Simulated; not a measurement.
# The 1T-PdTe2 bilayer (AA) between two gates, part 2 of 3

Aim: screening and gap of the neutral 1T-PdTe2 bilayer (AA) between oppositely charged gates.

Plane-wave DFT, PBE-D3(BJ), built-in PAW (the session's first sound run).

So far. Step 2 (Relaxing the slab): The lattice constant a goes from 4.030 to 4.002 Å.

## Step 3: Gated layer, displacement field 0, start network

The slab is cut off from its images along the normal. Two sheets of opposite charge stand for the gates, so the stack stays neutral in a displacement field; barriers ahead of the sheets keep electrons from leaking to them. The uncharged case sets the zero.

The cell differs from the one that the last finished run ended in (c 47.782 → 46.330 Å).

Input file input.yaml:

```yaml
crystal:
  lattice:
    - [4.002086028, 0.0, 0.0]
    - [-2.001043014, 3.4659081684, 0.0]
    - [0.0, 0.0, 46.3301631305]
  atoms:
    - { symbol: Te, position: [0.6666666667, 0.3333333333, 0.4144168443] }
    - { symbol: Pd, position: [0.0, 0.0, 0.4449006076] }
    - { symbol: Te, position: [0.3333333333, 0.6666666667, 0.4744100046] }
    - { symbol: Te, position: [0.6666666667, 0.3333333333, 0.5255899954] }
    - { symbol: Pd, position: [0.0, 0.0, 0.5550993924] }
    - { symbol: Te, position: [0.3333333333, 0.6666666667, 0.5855831557] }
  periodic: [true, true, false]
  symmetry: { detect: true }
kpoints:
  mp_grid: { grid: [24, 24, 1] }
  band_path:
    path: [[0, 0, 0], [0.5, 0, 0], [0.33333333, 0.33333333, 0], [0, 0, 0]]
    npoints: 16
hamiltonian:
  xc: pbe
  dispersion: d3bj
scf:
  occupations: { method: fermi_dirac, width: 0.02585 }
  convergence: { dr2_threshold: 1.0e-10 }
output:
  forces: true
  eigenvalues: true
  dos: { projected: true, e_range: [-3, 3], de: 0.01 }
  write_potential: true
  write_density: true
  volumetric_format: npy
  elf: true
external_charges:
  - { charge: 0, barrier: 10, axis: 3, height: 30.63, sigma: 0.25 }
  - { charge: 0, barrier: 10, axis: 3, height: 15.7, sigma: 0.25 }
```

Command:

```console
$ dft run input.yaml --threads 4 --pin off --max-ram 16384MiB --backend cpu --events-out ev --progress --plain --runs-dir out
```

Numbers of over 12 decimals in the logs are rounded to 6 here.

The log of the run:

```text
[...]
Crystal: 6 atoms, lattice volume = 642.639 Å³
Basis set: ecut = 420 eV, 12647 PW (Γ), exchange–correlation on 54×54×640 points (8 copies of the dense FFT grid, shifted against one another)
Bands: 60, of which v1, the nominal top of the filled ones, is band 50 counted from 1 (49 counted from 0)
Symmetry: 6 space group operations
k-points: 61 of 576 (time reversal used)
[...]
SCF iter   1: F=—  HF=-41869.716625 eV  |F-HF|=—  |Δ(HF+E_count)|=         —  Δρ=2.36e-3  dr2=6.48e-2  ethr=1.77e-3  ⟨swp⟩=22.6  Hψ=30908  notcnv=0  defer=41
[...]
SCF iter  11: F=-41869.704528 eV  HF=-41869.704528 eV  |F-HF|=8.73e-10  |Δ(HF+E_count)|=   4.03e-9  Δρ=3.00e-8  dr2=4.53e-12  ethr=1.00e-12  ⟨swp⟩=10.4  Hψ=23560  notcnv=0
SCF 1 converged in 11 iterations: F = -41869.704528 eV  dr2 = 4.53e-12
[...]
NSCF: frozen V_eff on 49 k-points
[...]
SCF converged after 11 iterations
Free energy (F): -41869.704528 eV
[...]
Internal energy: -41869.698035 eV  (E = F + TS)
E sigma→0 (E₀):  -41869.701282 eV
Entropy (-TS):   -0.006493 eV (-1.082 meV/atom)
Fermi energy:    -4.542695 eV
[...]
--- Forces (eV/Å), atoms and charges each counted from 1 ---
  atom   1  Te     0.00000000    -0.00000000     0.02731659
  atom   2  Pd    -0.00000000    -0.00000000     0.00549344
  atom   3  Te    -0.00000000     0.00000000    -0.00975159
  atom   4  Te     0.00000000     0.00000000     0.00975164
  atom   5  Pd     0.00000000     0.00000000    -0.00549402
  atom   6  Te    -0.00000000     0.00000000    -0.02732385
  external charge   1     0.00000000     0.00000000     0.01812055
  external charge   2     0.00000000     0.00000000    -0.01811275
  max |Σ_I F_I| component, the external charges' with the atoms': 6.24e-9 eV/Å
--- Band table (eV; the first three rows and the last of 61) ---
  k-point 0: bands = [... 46 lower, -5.1223, -4.5454, -4.5454, -3.7099, -3.3015, -3.3015, -2.7334, -2.7334, ... 6 higher]
  k-point 1: bands = [... 46 lower, -5.1512, -4.6403, -4.5615, -3.6644, -3.3848, -3.3273, -2.8457, -2.7390, ... 6 higher]
  k-point 2: bands = [... 46 lower, -5.2357, -4.8890, -4.6143, -3.8853, -3.3941, -3.2986, -3.1359, -2.7536, ... 6 higher]
  k-point 60: bands = [... 46 lower, -6.9917, -6.5781, -6.3452, -6.3452, -4.5714, -4.5714, -2.9637, -2.9637, ... 6 higher]
```

It took 2.4 min on 4 threads of Arm Neoverse V1, shared host; peak memory 2.4 GiB; 9.6 min of CPU time.

Reading the cycles: dr2 is the Hartree energy of the density residual (eV), the measure of convergence; HF is the Harris–Foulkes estimate of the energy, which meets the free energy F at convergence.

This step gave:

```
energy at zero smearing                                                             : -41869.7013 eV
potential beyond the upper barrier and gate, less the barrier, from the Fermi level : 4.543 eV
```

Running mean over a fixed 2.8 Å (it still follows the layers) of the planar mean; beyond a gate it holds the 10 eV model barrier. Table of electron's electrostatic potential energy less the Fermi level by z:

```csv
z (Å),electron's electrostatic potential energy less the Fermi level (eV)
4,14.5
5,14.5
6,14.5
7,14.5
8,14.5
9,14.5
10,14.5
11,14.5
12,14.5
13,14.5
14,14.5
15,12.1
16,8.41
17,4.37
18,1.99
19,-1.40
20,-4.79
21,-5.09
22,-2.97
23,-0.896
24,-2.12
25,-4.77
26,-5.08
27,-2.85
28,1.21
29,3.21
30,7.15
31,10.9
32,14.2
33,14.5
34,14.5
35,14.5
36,14.5
37,14.5
38,14.5
39,14.5
40,14.5
41,14.5
42,14.5
```

The density of states has structure finer than the step of the table below, so its rows give means over 0.1 eV, whole bins alone (the curve runs from -3 to 1.99 eV). Peaks (eV: height): -2.97: 10.2, -2.56: 10.1, -1.77: 9.99, 0.11: 8.35, 0.80: 9.60, 1.32: 8.88, 1.75: 11.7.

The density of states by energy, zero at the Fermi level; means over each step:

energy (eV), density of states (states/eV a cell) and a bar from the least value:
```
     -2.9        6.7 #######################
     -2.8        5.7 ##################
     -2.7        5.6 ##################
     -2.6        6.5 ######################
     -2.5        7.6 ###########################
     -2.4        6.3 #####################
     -2.3        4.7 ##############
     -2.2        5.2 ################
     -2.1        5.1 ###############
     -2.0        3.9 ##########
     -1.9        5.0 ###############
     -1.8        8.0 ############################
     -1.7        5.0 ###############
     -1.6        4.1 ###########
     -1.5        3.9 ##########
     -1.4        3.9 ##########
     -1.3        3.9 ##########
     -1.2        4.8 ##############
     -1.1        5.1 ###############
     -1.0        4.1 ###########
     -0.9        3.6 #########
     -0.8        2.9 ######
     -0.7        2.7 #####
     -0.6        2.4 ####
     -0.5        1.9 #
     -0.4        1.9 #
     -0.3        2.4 ###
     -0.2        2.9 ######
     -0.1        2.3 ###
      0.0        2.5 ####
      0.1        4.7 ##############
      0.2        4.4 ############
      0.3        4.6 #############
      0.4        3.1 #######
      0.5        2.3 ###
      0.6        2.4 ####
      0.7        4.2 ############
      0.8        6.5 ######################
      0.9        3.8 ##########
      1.0        1.7 #
      1.1        2.7 #####
      1.2        3.4 ########
      1.3        6.5 ######################
      1.4        4.3 ############
      1.5        3.7 #########
      1.6        4.9 ###############
      1.7        8.4 ##############################
      1.8        5.7 ##################
      1.9        1.6
```

Projected DOS per atom over height of the atomic layer and energy from the Fermi level. Layers: Te Pd Te Te Pd Te from below.

Ten even steps from '_' (0.09 states/eV) to '@' (2.18 states/eV), each cell a mean:
```
..__::::__..
==::####::==
::..====..::
::..----..::
..__....__..
++..----..++
::__....__::
==..::::..==
--........--
::__....__::
::__....__::
::__....__::
--__::::__--
++..----..++
==..::::..==
--..::::..--
**::====::**
--::::::::--
----::::----
==**====**==
--**----**--
::@@::::@@::
```
Columns: height of the atomic layer (Å) from 19.2 to 27.1 (not evenly spaced); rows upwards: energy from the Fermi level (eV) from -2.98 to 1.97.

The electronic bands at the labelled points (eV, zero at the Fermi level):

```csv
point,band 47,band 48,band 49,band 50,band 51,band 52,band 53,band 54
Γ,-0.58,0.00,0.00,0.83,1.24,1.24,1.81,1.81
halfway,-1.33,-1.27,-0.75,-0.17,-0.08,0.86,1.49,1.79
M,-2.63,-2.32,-1.89,-0.97,0.55,0.76,1.38,1.90
halfway,-2.55,-2.17,-1.73,-1.33,0.29,0.60,1.05,1.77
K,-2.45,-2.04,-1.80,-1.80,-0.03,-0.03,1.58,1.58
halfway,-1.47,-1.30,-1.10,-0.48,0.44,0.74,0.83,1.87
Γ,-0.58,0.00,0.00,0.83,1.24,1.24,1.81,1.81
```

Electrostatic potential energy in the ca plane at fractional y = 0.000, with atoms of Pd within 0.2 Å of it. With pseudopotentials it is smooth inside the atoms' cores, unlike the true potential.

Ten even steps from '0' (-51 eV) to '9' (10 eV), each cell a mean:
```
99999999999888888888773000267888887730002678
99999999999888888888775212577888887762125778
99999999999888888887777656777778877776567777
99999999999888888877777777777777777777777777
99999999999888888877667777766777776677777766
99999999999888888777667777766677776677777666
99999999999888888877777777776777777777777777
99999999999888888877777777777777777777777777
99999999999888888888776434677788887764346778
99999999999888888888774000377888887741003678
99999999999888888888772000167888887730001678
```
Columns run along c (16.0 Å, from fractional 0.26 to 0.60 of the cell; values clipped at the 3rd and 97th percentile), rows up along a (4.0 Å). Atoms in or near the plane, at fractional coordinates: Pd at (0.44, 0.00), Pd at (0.56, 0.00).

Valence density in the ca plane at fractional y = 0.000, with atoms of Pd within 0.2 Å of it. It is the smooth field of the valence electrons, not physical close to the nuclei.

Values in units of 1e0 e/Å³, 6 rows by 16 columns, each cell a mean:
```
0.0 0.0 0.0 0.0 0.0 0.0 0.0 0.2 5.1 4.1 0.1 0.0 0.1 4.1 5.1 0.2
0.0 0.0 0.0 0.0 0.0 0.0 0.1 0.2 0.5 0.5 0.2 0.1 0.2 0.5 0.5 0.2
0.0 0.0 0.0 0.0 0.0 0.0 0.1 0.3 0.2 0.2 0.3 0.2 0.3 0.2 0.2 0.3
0.0 0.0 0.0 0.0 0.0 0.0 0.1 0.3 0.2 0.2 0.3 0.2 0.3 0.2 0.2 0.3
0.0 0.0 0.0 0.0 0.0 0.0 0.0 0.2 1.1 0.9 0.2 0.1 0.2 0.9 1.1 0.2
0.0 0.0 0.0 0.0 0.0 0.0 0.0 0.2 6.9 5.6 0.1 0.0 0.1 5.6 6.9 0.2
```
Columns run along c (16.0 Å, from fractional 0.26 to 0.60 of the cell), rows up along a (4.0 Å). Atoms in or near the plane, at fractional coordinates: Pd at (0.44, 0.00), Pd at (0.56, 0.00).

ELF in the ca plane at fractional y = 0.000, with atoms of Pd within 0.2 Å of it. It is the smooth field of the valence electrons, not physical close to the nuclei.

Ten even steps from '0' (0.00) to '9' (0.69), each cell a mean:
```
00000000000000000001236756732100012367567421
00000000000000000112334676433210123346764333
00000000000000002345653343355421245543433566
00000000000000124788876333577753467764335788
00000000000000147999876434677764577764346778
00000000000000247999776434677764677764346778
00000000000000136898876433677753577764336788
00000000000000013567764333467632357653334677
00000000000000001134443465334311134434653344
00000000000000000012235777632200012357776322
00000000000000000001237646742100012377467421
```
Columns run along c (16.0 Å, from fractional 0.26 to 0.60 of the cell), rows up along a (4.0 Å). Atoms in or near the plane, at fractional coordinates: Pd at (0.44, 0.00), Pd at (0.56, 0.00).

There is no gap.

## Step 4: Gated layer, displacement field 0.905 V/nm

input.yaml: that of step 3 with these lines changed.

```diff
@@ -28,3 +28,2 @@
   eigenvalues: true
-  dos: { projected: true, e_range: [-3, 3], de: 0.01 }
   write_potential: true
@@ -32,5 +31,6 @@
   volumetric_format: npy
-  elf: true
 external_charges:
   - { charge: 0, barrier: 10, axis: 3, height: 30.63, sigma: 0.25 }
+  - { charge: -0.006935, axis: 3, height: 32.13, sigma: 0.5 }
   - { charge: 0, barrier: 10, axis: 3, height: 15.7, sigma: 0.25 }
+  - { charge: 0.006935, axis: 3, height: 14.2, sigma: 0.5 }
```

The log of the run:

```text
[...]
Crystal: 6 atoms, lattice volume = 642.639 Å³
Basis set: ecut = 420 eV, 12647 PW (Γ), exchange–correlation on 54×54×640 points (8 copies of the dense FFT grid, shifted against one another)
Bands: 60, of which v1, the nominal top of the filled ones, is band 50 counted from 1 (49 counted from 0)
Symmetry: 6 space group operations
k-points: 61 of 576 (time reversal used)
[...]
SCF iter   1: F=—  HF=-41876.009394 eV  |F-HF|=—  |Δ(HF+E_count)|=         —  Δρ=7.02e-2  dr2=4.73e1  ethr=3.10e-3  ⟨swp⟩=23.3  Hψ=29935  notcnv=0
[...]
SCF iter  13: F=-41869.702388 eV  HF=-41869.702388 eV  |F-HF|=5.89e-10  |Δ(HF+E_count)|=   1.43e-9  Δρ=6.34e-8  dr2=4.23e-11  ethr=1.00e-12  ⟨swp⟩=26.2  Hψ=35792  notcnv=0
SCF 1 converged in 13 iterations: F = -41869.702388 eV  dr2 = 4.23e-11
[...]
SCF converged after 13 iterations
Free energy (F): -41869.702388 eV
[...]
Internal energy: -41869.695895 eV  (E = F + TS)
E sigma→0 (E₀):  -41869.699142 eV
Entropy (-TS):   -0.006493 eV (-1.082 meV/atom)
Fermi energy:    -4.543225 eV
[...]
--- Forces (eV/Å), atoms and charges each counted from 1 ---
  atom   1  Te     0.00000000    -0.00000000     0.02576329
  atom   2  Pd    -0.00000000    -0.00000000     0.00518129
  atom   3  Te    -0.00000000     0.00000000    -0.00718980
  atom   4  Te     0.00000000     0.00000000     0.01226620
  atom   5  Pd    -0.00000000     0.00000000    -0.00574965
  atom   6  Te    -0.00000000     0.00000000    -0.02833083
  external charge   1     0.00000000     0.00000000     0.01717496
  external charge   2     0.00000000     0.00000000    -0.00031415
  external charge   3     0.00000000     0.00000000    -0.01911470
  external charge   4     0.00000000     0.00000000     0.00031319
  max |Σ_I F_I| component, the external charges' with the atoms': 1.99e-7 eV/Å
--- Band table (eV; the first three rows and the last of 61) ---
  k-point 0: bands = [... 46 lower, -5.1229, -4.5460, -4.5460, -3.7105, -3.3020, -3.3020, -2.7339, -2.7339, ... 6 higher]
  k-point 1: bands = [... 46 lower, -5.1517, -4.6408, -4.5620, -3.6649, -3.3854, -3.3278, -2.8463, -2.7396, ... 6 higher]
  k-point 2: bands = [... 46 lower, -5.2362, -4.8895, -4.6148, -3.8859, -3.3946, -3.2992, -3.1364, -2.7541, ... 6 higher]
  k-point 60: bands = [... 46 lower, -6.9920, -6.5786, -6.3491, -6.3424, -4.5741, -4.5698, -2.9657, -2.9628, ... 6 higher]
```

Elapsed: 2.5 min, on 4 threads; peak memory 2.1 GiB.

This step gave:

```
energy at zero smearing                                                             : -41869.6991 eV
potential beyond the upper barrier and gate, less the barrier, from the Fermi level : 4.877 eV
```

The electronic bands at the labelled points (eV, zero at the Fermi level):

```csv
point,band 47,band 48,band 49,band 50,band 51,band 52,band 53,band 54
Γ,-0.58,0.00,0.00,0.83,1.24,1.24,1.81,1.81
halfway,-1.33,-1.27,-0.75,-0.17,-0.07,0.86,1.49,1.79
M,-2.63,-2.32,-1.89,-0.97,0.55,0.76,1.38,1.90
halfway,-2.55,-2.17,-1.73,-1.33,0.29,0.60,1.05,1.77
K,-2.45,-2.04,-1.81,-1.80,-0.03,-0.03,1.58,1.58
halfway,-1.47,-1.30,-1.10,-0.48,0.44,0.74,0.83,1.87
Γ,-0.58,0.00,0.00,0.83,1.24,1.24,1.81,1.81
```

There is no gap.

Of the bands kept, 3 cross the Fermi level on this path.

## Step 5: Gated layer, displacement field 1.81 V/nm

input.yaml: that of step 4 with these lines changed.

```diff
@@ -33,4 +33,4 @@
   - { charge: 0, barrier: 10, axis: 3, height: 30.63, sigma: 0.25 }
-  - { charge: -0.006935, axis: 3, height: 32.13, sigma: 0.5 }
+  - { charge: -0.013871, axis: 3, height: 32.13, sigma: 0.5 }
   - { charge: 0, barrier: 10, axis: 3, height: 15.7, sigma: 0.25 }
-  - { charge: 0.006935, axis: 3, height: 14.2, sigma: 0.5 }
+  - { charge: 0.013871, axis: 3, height: 14.2, sigma: 0.5 }
```

The log of the run:

```text
[...]
Crystal: 6 atoms, lattice volume = 642.639 Å³
Basis set: ecut = 420 eV, 12647 PW (Γ), exchange–correlation on 54×54×640 points (8 copies of the dense FFT grid, shifted against one another)
Bands: 60, of which v1, the nominal top of the filled ones, is band 50 counted from 1 (49 counted from 0)
Symmetry: 6 space group operations
k-points: 61 of 576 (time reversal used)
[...]
--- Band table (eV; the first three rows and the last of 61) ---
  k-point 0: bands = [... 46 lower, -5.1245, -4.5476, -4.5476, -3.7122, -3.3037, -3.3037, -2.7355, -2.7355, ... 6 higher]
  k-point 1: bands = [... 46 lower, -5.1534, -4.6424, -4.5636, -3.6666, -3.3871, -3.3295, -2.8478, -2.7411, ... 6 higher]
  k-point 2: bands = [... 46 lower, -5.2379, -4.8911, -4.6164, -3.8875, -3.3963, -3.3009, -3.1380, -2.7557, ... 6 higher]
  k-point 60: bands = [... 46 lower, -6.9934, -6.5802, -6.3541, -6.3406, -4.5779, -4.5693, -2.9687, -2.9630, ... 6 higher]
[key lines of the parts left out:]
SCF converged after 13 iterations
Free energy (F): -41869.695968 eV
Fermi energy:    -4.544838 eV
```

Run time: 2.4 min. Hardware: 4 threads; peak memory 2.1 GiB; 9.5 min of CPU time.

The electronic bands at the labelled points (eV, zero at the Fermi level):

```csv
point,band 47,band 48,band 49,band 50,band 51,band 52,band 53,band 54
Γ,-0.58,0.00,0.00,0.83,1.24,1.24,1.81,1.81
halfway,-1.33,-1.27,-0.75,-0.17,-0.07,0.86,1.49,1.79
M,-2.63,-2.32,-1.89,-0.97,0.55,0.76,1.38,1.90
halfway,-2.55,-2.17,-1.73,-1.33,0.29,0.60,1.05,1.77
K,-2.45,-2.04,-1.81,-1.80,-0.03,-0.02,1.58,1.58
halfway,-1.47,-1.30,-1.10,-0.48,0.44,0.74,0.84,1.87
Γ,-0.58,0.00,0.00,0.83,1.24,1.24,1.81,1.81
```

There is no gap.

Of the bands kept, 3 cross the Fermi level on this path.

## Step 6: Gated layer, displacement field 2.71 V/nm

input.yaml: that of step 5 with these lines changed.

```diff
@@ -33,4 +33,4 @@
   - { charge: 0, barrier: 10, axis: 3, height: 30.63, sigma: 0.25 }
-  - { charge: -0.013871, axis: 3, height: 32.13, sigma: 0.5 }
+  - { charge: -0.020806, axis: 3, height: 32.13, sigma: 0.5 }
   - { charge: 0, barrier: 10, axis: 3, height: 15.7, sigma: 0.25 }
-  - { charge: 0.013871, axis: 3, height: 14.2, sigma: 0.5 }
+  - { charge: 0.020806, axis: 3, height: 14.2, sigma: 0.5 }
```

The log of the run:

```text
[...]
Crystal: 6 atoms, lattice volume = 642.639 Å³
Basis set: ecut = 420 eV, 12647 PW (Γ), exchange–correlation on 54×54×640 points (8 copies of the dense FFT grid, shifted against one another)
Bands: 60, of which v1, the nominal top of the filled ones, is band 50 counted from 1 (49 counted from 0)
Symmetry: 6 space group operations
k-points: 61 of 576 (time reversal used)
[...]
--- Band table (eV; the first three rows and the last of 61) ---
  k-point 0: bands = [... 46 lower, -5.1273, -4.5503, -4.5503, -3.7151, -3.3065, -3.3065, -2.7381, -2.7381, ... 6 higher]
  k-point 1: bands = [... 46 lower, -5.1562, -4.6451, -4.5663, -3.6695, -3.3899, -3.3322, -2.8505, -2.7438, ... 6 higher]
  k-point 2: bands = [... 46 lower, -5.2407, -4.8937, -4.6191, -3.8903, -3.3990, -3.3038, -3.1406, -2.7583, ... 6 higher]
  k-point 60: bands = [... 46 lower, -6.9959, -6.5828, -6.3601, -6.3399, -4.5828, -4.5699, -2.9728, -2.9643, ... 6 higher]
[key lines of the parts left out:]
SCF converged after 14 iterations
Free energy (F): -41869.685270 eV
Fermi energy:    -4.547533 eV
```

Wall time 2.6 min (4 threads); peak memory 2.1 GiB.

There is no gap.

## Step 7: Gated layer, displacement field 3.62 V/nm

input.yaml: that of step 6 with these lines changed.

```diff
@@ -28,2 +28,3 @@
   eigenvalues: true
+  dos: { projected: true, e_range: [-3, 3], de: 0.01 }
   write_potential: true
@@ -31,6 +32,7 @@
   volumetric_format: npy
+  elf: true
 external_charges:
   - { charge: 0, barrier: 10, axis: 3, height: 30.63, sigma: 0.25 }
-  - { charge: -0.020806, axis: 3, height: 32.13, sigma: 0.5 }
+  - { charge: -0.027742, axis: 3, height: 32.13, sigma: 0.5 }
   - { charge: 0, barrier: 10, axis: 3, height: 15.7, sigma: 0.25 }
-  - { charge: 0.020806, axis: 3, height: 14.2, sigma: 0.5 }
+  - { charge: 0.027742, axis: 3, height: 14.2, sigma: 0.5 }
```

The log of the run:

```text
[...]
Crystal: 6 atoms, lattice volume = 642.639 Å³
Basis set: ecut = 420 eV, 12647 PW (Γ), exchange–correlation on 54×54×640 points (8 copies of the dense FFT grid, shifted against one another)
Bands: 60, of which v1, the nominal top of the filled ones, is band 50 counted from 1 (49 counted from 0)
Symmetry: 6 space group operations
k-points: 61 of 576 (time reversal used)
[...]
--- Band table (eV; the first three rows and the last of 61) ---
  k-point 0: bands = [... 46 lower, -5.1312, -4.5541, -4.5541, -3.7192, -3.3103, -3.3103, -2.7418, -2.7418, ... 6 higher]
  k-point 1: bands = [... 46 lower, -5.1601, -4.6489, -4.5701, -3.6735, -3.3938, -3.3361, -2.8542, -2.7475, ... 6 higher]
  k-point 2: bands = [... 46 lower, -5.2446, -4.8973, -4.6229, -3.8942, -3.4029, -3.3079, -3.1443, -2.7620, ... 6 higher]
  k-point 60: bands = [... 46 lower, -6.9996, -6.5865, -6.3672, -6.3403, -4.5888, -4.5717, -2.9780, -2.9667, ... 6 higher]
[key lines of the parts left out:]
SCF converged after 14 iterations
Free energy (F): -41869.670292 eV
Fermi energy:    -4.551316 eV
```

Run time: 2.8 min. Hardware: 4 threads; peak memory 2.4 GiB.

Running mean over a fixed 2.8 Å (it still follows the layers) of the planar mean; beyond a gate it holds the 10 eV model barrier. Table of electron's electrostatic potential energy less the Fermi level by z:

```csv
z (Å),electron's electrostatic potential energy less the Fermi level (eV)
4,13.2
5,13.2
6,13.2
7,13.2
8,13.2
9,13.2
10,13.2
11,13.2
12,13.2
13,13.2
14,13.3
15,11.1
16,7.73
17,4.01
18,1.85
19,-1.43
20,-4.80
21,-5.10
22,-2.97
23,-0.897
24,-2.12
25,-4.77
26,-5.08
27,-2.83
28,1.30
29,3.49
30,7.74
31,11.8
32,15.4
33,15.9
34,15.9
35,15.9
36,15.9
37,15.9
38,15.9
39,15.9
40,15.9
41,15.9
42,15.9
```

There is no gap.

(Part 2 of 3 ends here.)

[Logs are printed without paths, hosts, clocks, repeated set-up lines and the standing remarks that a program may print on its own settings, such as how far it seeks lower states.]

[Hosts, paths, dates, database ids (printed as entryN), source tags and the programs' standing remarks are cut or masked in the printed files.]

[Maps of the electrostatic potential energy from the program leave out the sawtooth potential of an applied field or a dipole correction, so their vacuum need not be flat; planar profiles and work functions include it.]
